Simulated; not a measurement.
# The stack of 2H-MoS2 under 2H-MoSSe, shifted by a third of the diagonal between two gates, part 3 of 3

Aim: screening and gap of the neutral stack of 2H-MoS2 under 2H-MoSSe, shifted by a third of the diagonal between oppositely charged gates.

Plane-wave DFT, PBE-D3(BJ), built-in PAW.

So far, gap along the path (eV): step 3 (gated layer, displacement field 0) 0.970; step 4 (displacement field 0.543 V/nm) 0.942; step 5 (displacement field 1.09 V/nm) 0.914.

## Step 6: Gated layer, displacement field 2.17 V/nm

input.yaml

```yaml
crystal:
  lattice:
    - [3.1843751194, 0.0, 0.0]
    - [-1.5921875597, 2.7577497486, 0.0]
    - [0.0, 0.0, 49.0235577841]
  atoms:
    - { symbol: S, position: [0.3333333333, 0.6666666667, 0.4049073731] }
    - { symbol: Mo, position: [0.0, 0.0, 0.4366741762] }
    - { symbol: S, position: [0.3333333333, 0.6666666667, 0.4683734234] }
    - { symbol: Se, position: [0.6666666667, 0.3333333333, 0.5285247431] }
    - { symbol: Mo, position: [0.3333333333, 0.6666666667, 0.5635978637] }
    - { symbol: S, position: [0.6666666667, 0.3333333333, 0.5950926269] }
  periodic: [true, true, false]
  symmetry: { detect: true }
kpoints:
  mp_grid: { grid: [30, 30, 1] }
  band_path:
    path: [[0, 0, 0], [0.5, 0, 0], [0.33333333, 0.33333333, 0], [0, 0, 0]]
    npoints: 16
hamiltonian:
  xc: pbe
  dispersion: d3bj
scf:
  occupations: { method: fermi_dirac, width: 0.05 }
  convergence: { dr2_threshold: 1.0e-10 }
output:
  forces: true
  eigenvalues: true
  dos: { projected: true, e_range: [-3, 3], de: 0.01 }
  write_potential: true
  write_density: true
  volumetric_format: npy
  elf: true
external_charges:
  - { charge: 0, barrier: 10, axis: 3, height: 33.674, sigma: 0.25 }
  - { charge: -0.010538, axis: 3, height: 35.174, sigma: 0.5 }
  - { charge: 0, barrier: 10, axis: 3, height: 15.35, sigma: 0.25 }
  - { charge: 0.010538, axis: 3, height: 13.85, sigma: 0.5 }
```

On the command line:

```
$ dft run input.yaml --threads 4 --pin off --max-ram 6144MiB --backend cpu --events-out ev --progress --plain --runs-dir out
```

Numbers of over 12 decimals in the logs are rounded to 6 here.

Log:

```text
[...]
Crystal: 6 atoms, lattice volume = 430.511 Å³
Basis set: ecut = 420 eV, 8491 PW (Γ), exchange–correlation on 48×48×720 points (8 copies of the dense FFT grid, shifted against one another)
Bands: 38, of which v1, the nominal top of the filled ones, is band 31 counted from 1 (30 counted from 0)
Symmetry: 6 space group operations
[...]
k-points: 91 of 900 (time reversal used)
[...]
--- Band table (eV; the first three rows and the last of 91) ---
  k-point 0: bands = [... 27 lower, -6.6781, -6.6781, -6.1201, -5.5359, -3.5836, -3.5836, -3.3213, -3.3213, ... 3 higher]
  k-point 1: bands = [... 27 lower, -6.7034, -6.6792, -6.1082, -5.5534, -3.6070, -3.5532, -3.3632, -3.3412, ... 3 higher]
  k-point 2: bands = [... 27 lower, -6.7742, -6.6831, -6.0881, -5.6071, -3.6653, -3.4737, -3.4673, -3.3977, ... 3 higher]
  k-point 90: bands = [... 27 lower, -8.2814, -7.8729, -6.3364, -5.6043, -4.6828, -3.8138, -3.3085, -2.8945, ... 3 higher]
[key lines of the parts left out:]
SCF converged after 19 iterations
Free energy (F): -18094.506099 eV
Fermi energy:    -5.096375 eV
```

The job ended after 1.7 min (4 threads of Arm Neoverse V1, shared host; peak memory 1.4 GiB; 6.8 min of CPU time).

The density of states has structure finer than the step of the table below, so its rows give means over 0.2 eV, whole bins alone (the curve runs from -3 to 2.22 eV). Peaks (eV: height): -2.05: 11.9, 1.00: 9.84, 1.09: 8.66, 1.44: 9.26, 1.78: 11.4, 2.01: 10.3, 2.08: 11.6.

Density of states against energy, zero at the Fermi level of the run, which the smearing sets inside the gap; means over each step:

| energy (eV) | density of states (states/eV a cell) |
| --- | --- |
| -2.8 | 5.14 |
| -2.6 | 4.59 |
| -2.4 | 5.30 |
| -2.2 | 4.24 |
| -2.0 | 6.11 |
| -1.8 | 5.75 |
| -1.6 | 4.15 |
| -1.4 | 2.11 |
| -1.2 | 3.29 |
| -1.0 | 3.94 |
| -0.8 | 2.39 |
| -0.6 | 1.20 |
| -0.4 | 0.119 |
| -0.2 | 0 |
| 0.0 | 0 |
| 0.2 | 0 |
| 0.4 | 0.132 |
| 0.6 | 0.580 |
| 0.8 | 3.84 |
| 1.0 | 5.54 |
| 1.2 | 4.02 |
| 1.4 | 7.90 |
| 1.6 | 4.92 |
| 1.8 | 7.54 |
| 2.0 | 7.08 |

The gap, the smaller of path and mesh, is 0.853 eV.

## Step 7: Gated layer, displacement field 4.34 V/nm

input.yaml: that of step 6 with these lines changed.

```diff
@@ -35,4 +35,4 @@
   - { charge: 0, barrier: 10, axis: 3, height: 33.674, sigma: 0.25 }
-  - { charge: -0.010538, axis: 3, height: 35.174, sigma: 0.5 }
+  - { charge: -0.021076, axis: 3, height: 35.174, sigma: 0.5 }
   - { charge: 0, barrier: 10, axis: 3, height: 15.35, sigma: 0.25 }
-  - { charge: 0.010538, axis: 3, height: 13.85, sigma: 0.5 }
+  - { charge: 0.021076, axis: 3, height: 13.85, sigma: 0.5 }
```

Log:

```text
[...]
Crystal: 6 atoms, lattice volume = 430.511 Å³
Basis set: ecut = 420 eV, 8491 PW (Γ), exchange–correlation on 48×48×720 points (8 copies of the dense FFT grid, shifted against one another)
Bands: 38, of which v1, the nominal top of the filled ones, is band 31 counted from 1 (30 counted from 0)
Symmetry: 6 space group operations
[...]
k-points: 91 of 900 (time reversal used)
[...]
--- Band table (eV; the first three rows and the last of 91) ---
  k-point 0: bands = [... 27 lower, -6.6078, -6.6078, -6.1301, -5.4914, -3.6705, -3.6705, -3.4090, -3.4090, ... 3 higher]
  k-point 1: bands = [... 27 lower, -6.6332, -6.6235, -6.1128, -5.5074, -3.6946, -3.6400, -3.4508, -3.4290, ... 3 higher]
  k-point 2: bands = [... 27 lower, -6.7044, -6.6589, -6.0849, -5.5556, -3.7556, -3.5599, -3.5530, -3.4862, ... 3 higher]
  k-point 90: bands = [... 27 lower, -8.2910, -7.7957, -6.4218, -5.5341, -4.7691, -3.7437, -3.3856, -2.8877, ... 3 higher]
[key lines of the parts left out:]
SCF converged after 18 iterations
Free energy (F): -18094.465108 eV
Fermi energy:    -5.111137 eV
```

It took 1.7 min on 4 threads; peak memory 1.5 GiB.

The gap, the smaller of path and mesh, is 0.722 eV.

## Step 8: The series together

This step: plane-wave DFT, PBE-D3(BJ), built-in PAW; response to a displacement field between two gates.

The potential behind each gate is read from every run and counted from the uncharged case.

Numbers from this step:

```
electrostatic distance between the gates : 10.76 Å
geometric distance between the gates     : 21.32 Å
```

Electron's potential behind the upper gate less behind the lower, less the value without field. Step of the electron's potential energy between the gates against displacement field D/eps0:

| displacement field D/eps0 (V/nm) | step of the electron's potential energy between the gates (eV) |
| --- | --- |
| 0.00 | 0 |
| 0.54 | 0.585 |
| 1.09 | 1.17 |
| 2.17 | 2.34 |
| 4.34 | 4.67 |

The smaller of the gaps on the path and on the k-mesh, counted as 0 under 0.03 eV. Gap against displacement field D/eps0:

```csv
displacement field D/eps0 (V/nm),gap (eV)
0.00,0.97
0.54,0.942
1.09,0.914
2.17,0.853
4.34,0.722
```

By hand: 4.34 V/nm over the 21.32 Å between the sheets would give 9.26 V in vacuum; the run has 4.67 V, as over 10.76 Å.

## Step 9: Varying the input: basis.ecutrho_ratio = 8

This step: plane-wave DFT, PBE-D3(BJ), built-in PAW.

A run with a changed input: it repeats the earlier run at 0.543 V/nm with basis.ecutrho_ratio to 8.

input.yaml: that of step 7 with these lines changed.

```diff
@@ -28,3 +28,2 @@
   eigenvalues: true
-  dos: { projected: true, e_range: [-3, 3], de: 0.01 }
   write_potential: true
@@ -32,7 +31,8 @@
   volumetric_format: npy
-  elf: true
 external_charges:
   - { charge: 0, barrier: 10, axis: 3, height: 33.674, sigma: 0.25 }
-  - { charge: -0.021076, axis: 3, height: 35.174, sigma: 0.5 }
+  - { charge: -0.002635, axis: 3, height: 35.174, sigma: 0.5 }
   - { charge: 0, barrier: 10, axis: 3, height: 15.35, sigma: 0.25 }
-  - { charge: 0.021076, axis: 3, height: 13.85, sigma: 0.5 }
+  - { charge: 0.002635, axis: 3, height: 13.85, sigma: 0.5 }
+basis:
+  ecutrho_ratio: 8
```

Log:

```text
[...]
Crystal: 6 atoms, lattice volume = 430.511 Å³
Basis set: ecut = 420 eV, 8491 PW (Γ), exchange–correlation on 64×64×960 points (8 copies of the dense FFT grid, shifted against one another)
Bands: 38, of which v1, the nominal top of the filled ones, is band 31 counted from 1 (30 counted from 0)
Symmetry: 6 space group operations
[...]
k-points: 91 of 900 (time reversal used)
[...]
SCF iter   1: F=—  HF=-18097.166397 eV  |F-HF|=—  |Δ(HF+E_count)|=         —  Δρ=4.23e-2  dr2=1.19e1  ethr=3.10e-3  ⟨swp⟩=18.8  Hψ=28514  notcnv=0
[...]
SCF iter  19: F=-18094.521521 eV  HF=-18094.521521 eV  |F-HF|=0.00e0  |Δ(HF+E_count)|=  3.53e-10  Δρ=6.70e-8  dr2=2.30e-11  ethr=1.00e-12  ⟨swp⟩=22.2  Hψ=32878  notcnv=0
SCF 1 converged in 19 iterations: F = -18094.521521 eV  dr2 = 2.30e-11
[...]
SCF converged after 19 iterations
Free energy (F): -18094.521521 eV
[...]
Internal energy: -18094.521519 eV  (E = F + TS)
E sigma→0 (E₀):  -18094.521520 eV
Entropy (-TS):   -0.000002 eV (-0.000 meV/atom)
Fermi energy:    -5.083511 eV
[...]
--- Forces (eV/Å), atoms and charges each counted from 1 ---
  atom   1  S     -0.00000000     0.00000000     0.00250325
  atom   2  Mo     0.00000000     0.00000000    -0.00380352
  atom   3  S     -0.00000000     0.00000000     0.00480006
  atom   4  Se     0.00000000     0.00000000     0.00158626
  atom   5  Mo     0.00000000     0.00000000    -0.00582577
  atom   6  S      0.00000000     0.00000000     0.00076130
  external charge   1     0.00000000     0.00000000     0.00021379
  external charge   2     0.00000000     0.00000000    -0.00007154
  external charge   3     0.00000000     0.00000000    -0.00023570
  external charge   4     0.00000000     0.00000000     0.00007153
  max |Σ_I F_I| component, the external charges' with the atoms': 3.39e-7 eV/Å
--- Band table (eV; the first three rows and the last of 91) ---
  k-point 0: bands = [... 27 lower, -6.7356, -6.7356, -6.1216, -5.5625, -3.5214, -3.5214, -3.2571, -3.2571, ... 3 higher]
  k-point 1: bands = [... 27 lower, -6.7607, -6.7253, -6.1126, -5.5811, -3.5443, -3.4912, -3.2990, -3.2769, ... 3 higher]
  k-point 2: bands = [... 27 lower, -6.8312, -6.7051, -6.0971, -5.6386, -3.6008, -3.4104, -3.4077, -3.3313, ... 3 higher]
  k-point 90: bands = [... 27 lower, -8.2606, -7.9348, -6.2744, -5.6617, -4.6202, -3.8712, -3.2552, -2.9539, ... 3 higher]
```

Wall time 1.7 min (4 threads); peak memory 1.7 GiB; 6.7 min of CPU time.

Numbers from this step:

```yaml
gap_along_the_path: 0.9424 eV
smallest_direct_gap_along_the_path: 1.042 eV
gap_the_smaller_of_path_and_mesh: 0.9424 eV
potential_beyond_the_upper_barrier_and_gate_less_the_barrier_from_the_fermi_level: 5.659 eV
```

The electronic bands at the labelled points (eV, zero at the Fermi level of the run, which the smearing sets inside the gap):

```
  point  band 28  band 29  band 30  band 31  band 32  band 33  band 34  band 35
      Γ    -1.65    -1.65    -1.04    -0.48     1.56     1.56     1.83     1.83
halfway    -2.04    -1.88    -1.79    -1.32     0.96     1.16     1.45     1.85
      M    -2.20    -1.81    -1.25    -1.19     1.05     1.58     1.72     2.02
halfway    -2.88    -2.60    -1.50    -0.80     0.93     1.55     1.87     2.24
      K    -3.18    -2.85    -1.19    -0.58     0.46     1.21     1.83     2.13
halfway    -2.18    -1.96    -1.77    -1.18     0.72     1.07     1.38     1.62
      Γ    -1.65    -1.65    -1.04    -0.48     1.56     1.56     1.83     1.83
```

| quantity | this run | earlier run | difference |
| --- | --- | --- | --- |
| gap along the path (eV) | 0.9424 | 0.9424 | 2.0e-6 |
| smallest direct gap along the path (eV) | 1.042 | 1.042 | 2.0e-6 |
| potential beyond the upper barrier and gate, less the barrier, from the Fermi level (eV) | 5.659 | 5.659 | 4.0e-4 |

Nothing in the table moves by 0.01 in its unit. The run took 19 SCF cycles against 18.

On this path the gap is indirect, 0.94 eV, with the valence top at Γ and the conduction bottom at K. The least direct gap is 1.04 eV.

## Step 10: The same run with other settings

An input spoilt on purpose, to show how the run answers: it repeats the earlier run at 0.543 V/nm with scf.occupations from method: fermi_dirac, width: 0.05 to method: fermi_dirac, width: 2.0, and scf.max_iter set to 80.

input.yaml: that of step 9 with these lines changed.

```diff
@@ -23,4 +23,5 @@
 scf:
-  occupations: { method: fermi_dirac, width: 0.05 }
+  occupations: { method: fermi_dirac, width: 2.0 }
   convergence: { dr2_threshold: 1.0e-10 }
+  max_iter: 80
 output:
@@ -36,3 +37 @@
   - { charge: 0.002635, axis: 3, height: 13.85, sigma: 0.5 }
-basis:
-  ecutrho_ratio: 8
```

Log:

```text
band count auto-derived: 201 (N_el = 62.0; filled up to band 31; 38 by the electrons, moments and atoms)
Engine: dft, aarch64-unknown-linux-gnu
Pseudopotentials: kind: paw
Pseudopotential: S, paw, valence charge 6, recommended cutoff 420 eV (normal), S.paw
Pseudopotential: Mo, paw, valence charge 14, recommended cutoff 420 eV (normal), Mo.paw
Pseudopotential: Se, paw, valence charge 16, recommended cutoff 420 eV (normal), Se.paw
Functional definition: PBE
  parameter kappa = 0.804
  parameter beta = 0.066725
  exchange = pbe_x(kappa = kappa, mu = beta*pi^2/3)
  correlation = pbe_c(beta = beta)
Crystal: 6 atoms, lattice volume = 430.511 Å³
Basis set: ecut = 420 eV, 8491 PW (Γ), exchange–correlation on 48×48×720 points (8 copies of the dense FFT grid, shifted against one another)
Bands: 201, of which v1, the nominal top of the filled ones, is band 31 counted from 1 (30 counted from 0)
Symmetry: 6 space group operations
Space group: P3m1 (ITA 156), of the structure as read, at distance tolerance 7.6e-5 Å
k-points: 91 of 900 (time reversal used)
Non-local potential: S, projectors of the file, l = 0: 2, l = 1: 2, l = 2: 2
Non-local potential: Mo, projectors of the file, l = 0: 3, l = 1: 2, l = 2: 2, l = 3: 1
Non-local potential: Se, projectors of the file, l = 0: 2, l = 1: 2, l = 2: 3, l = 3: 1
PAW form: soft (Blöchl's): semilocal exchange-correlation on the pseudo side does not see the compensation charge
PAW one-centre angular grid: S, 110 points (default); XC on 64 Gauss nodes
PAW one-centre angular grid: Mo, 590 points (default); XC on 64 Gauss nodes
PAW one-centre angular grid: Se, 590 points (default); XC on 64 Gauss nodes
Initial density: superposition of atomic densities (neutral atoms: chi_scale 0, normalization atom, screened), built separately for each of the 2 bonded fragments (scf.initial_density.interfragment_charge_transfer: auto; true builds it for the cell as a whole; a typed value also counts as a typed key of the start: scf.initial_density.chi_scale says what that changes, if anything)
Initial wavefunctions: pseudopotential atomic-orbital guess
Functional: x = pbe(κ = 0.804, μ = 0.219515), c = pbe(β = 0.066725)
SCF iter   1: F=—  HF=-18116.116749 eV  |F-HF|=—  |Δ(HF+E_count)|=         —  Δρ=2.51e-2  dr2=4.64e0  ethr=3.10e-3  ⟨swp⟩=20.4  Hψ=228964  notcnv=0
preconditioner: auto → LDOS  [metal: Δε(μ)=1.154 eV  Ē_g=31.845 eV  σ=2.000 eV  W_gap=0.14  n_scr=30 (ndim 8)  ℏωp=10.7 eV  f_vac=0.732  D(μ)=3.25/eV (n_scr^D=18)  β→1.0]
SCF iter   2: F=—  HF=-18115.405454 eV  |F-HF|=—  |Δ(HF+E_count)|=   7.11e-1  Δρ=1.21e-2  dr2=9.39e-1  ethr=3.10e-3  ⟨swp⟩=3.0  Hψ=26089  notcnv=0
SCF iter   3: F=—  HF=-18115.174354 eV  |F-HF|=—  |Δ(HF+E_count)|=   2.31e-1  Δρ=3.85e-3  dr2=1.04e-1  ethr=1.51e-3  ⟨swp⟩=3.5  Hψ=39046  notcnv=0
SCF iter   4: F=—  HF=-18115.142718 eV  |F-HF|=—  |Δ(HF+E_count)|=   3.16e-2  Δρ=7.67e-4  dr2=3.46e-3  ethr=1.67e-4  ⟨swp⟩=3.1  Hψ=27935  notcnv=0
SCF iter   5: F=—  HF=-18115.142421 eV  |F-HF|=—  |Δ(HF+E_count)|=   2.97e-4  Δρ=1.13e-4  dr2=7.97e-5  ethr=5.58e-6  ⟨swp⟩=3.7  Hψ=34674  notcnv=0
SCF iter   6: F=—  HF=-18115.142405 eV  |F-HF|=—  |Δ(HF+E_count)|=   1.61e-5  Δρ=2.45e-5  dr2=7.34e-6  ethr=1.29e-7  ⟨swp⟩=4.8  Hψ=39308  notcnv=0
SCF iter   7: F=—  HF=-18115.142403 eV  |F-HF|=—  |Δ(HF+E_count)|=   2.29e-6  Δρ=8.26e-6  dr2=4.10e-7  ethr=1.18e-8  ⟨swp⟩=5.7  Hψ=35561  notcnv=0
SCF iter   8: F=—  HF=-18115.142270 eV  |F-HF|=—  |Δ(HF+E_count)|=   1.33e-4  Δρ=2.63e-6  dr2=5.14e-8  ethr=6.61e-10  ⟨swp⟩=9.1  Hψ=42399  notcnv=0
SCF iter   9: F=—  HF=-18115.142270 eV  |F-HF|=—  |Δ(HF+E_count)|=   2.17e-7  Δρ=8.20e-7  dr2=4.45e-9  ethr=8.30e-11  ⟨swp⟩=10.1  Hψ=41268  notcnv=0
SCF iter  10: F=—  HF=-18115.142271 eV  |F-HF|=—  |Δ(HF+E_count)|=   1.96e-7  Δρ=2.45e-7  dr2=6.65e-10  ethr=7.17e-12  ⟨swp⟩=10.3  Hψ=44088  notcnv=0
iter 11 met the thresholds in force, and the SCF goes on: an eigenvalue changes by 2.54 meV, over its tolerance of 1.03 meV (output.eigenvalues, Limitations)
SCF iter  11: F=-18115.142270 eV  HF=-18115.142270 eV  |F-HF|=1.02e-9  |Δ(HF+E_count)|=   4.32e-7  Δρ=4.32e-8  dr2=1.58e-11  ethr=1.00e-12  ⟨swp⟩=37.7  Hψ=241491  notcnv=0
```

It took 10 min on 4 threads; peak memory 4.5 GiB.

Residual by cycle:

cycle, log10 residual and a bar from the least value:
```
        1        0.7 ##############################
        2        0.0 ############################
        3       -1.0 ##########################
        4       -2.5 ######################
        5       -4.1 ##################
        6       -5.1 ###############
        7       -6.4 ############
        8       -7.3 #########
        9       -8.4 ######
       10       -9.2 ####
       11      -10.8
```

The run was cut off at its time limit.

After 11 cycles the residual stands at 1.6e-11.

The fault put into the input: a smearing of electronvolts.

## Step 11: Results

```yaml
gap_with_uncharged_gates: 0.970 eV
electrostatic_distance_between_the_gates: 10.8 Å
geometric_distance_between_the_gates: 21.3 Å
gap_at_4p34_v_nm: 0.722 eV
```

In words: The gap goes from 0.97 to 0.72 eV at 4.3 V/nm. The layers screen the field: the voltage is that of a vacuum gap 10.6 Å narrower than the real distance. The gates are charged sheets behind model barriers, not atoms. Gaps are the smaller of those on the path and on the mesh; band edges between these points would make them smaller still. Spin-orbit coupling is left out, which matters for the bands of elements this heavy.

[Logs are printed without paths, hosts, clocks, repeated set-up lines and the standing remarks that a program may print on its own settings, such as how far it seeks lower states.]

[Hosts, paths, dates, database ids (printed as entryN), source tags and the programs' standing remarks are cut or masked in the printed files.]

[Maps of the electrostatic potential energy from the program leave out the sawtooth potential of an applied field or a dipole correction, so their vacuum need not be flat; planar profiles and work functions include it.]

[The density of states shown here was stored with 400 of the rows of the run's finer table, so its peaks can read low, often by over a quarter, or be missed, and its means over a window can be off by a tenth or more.]
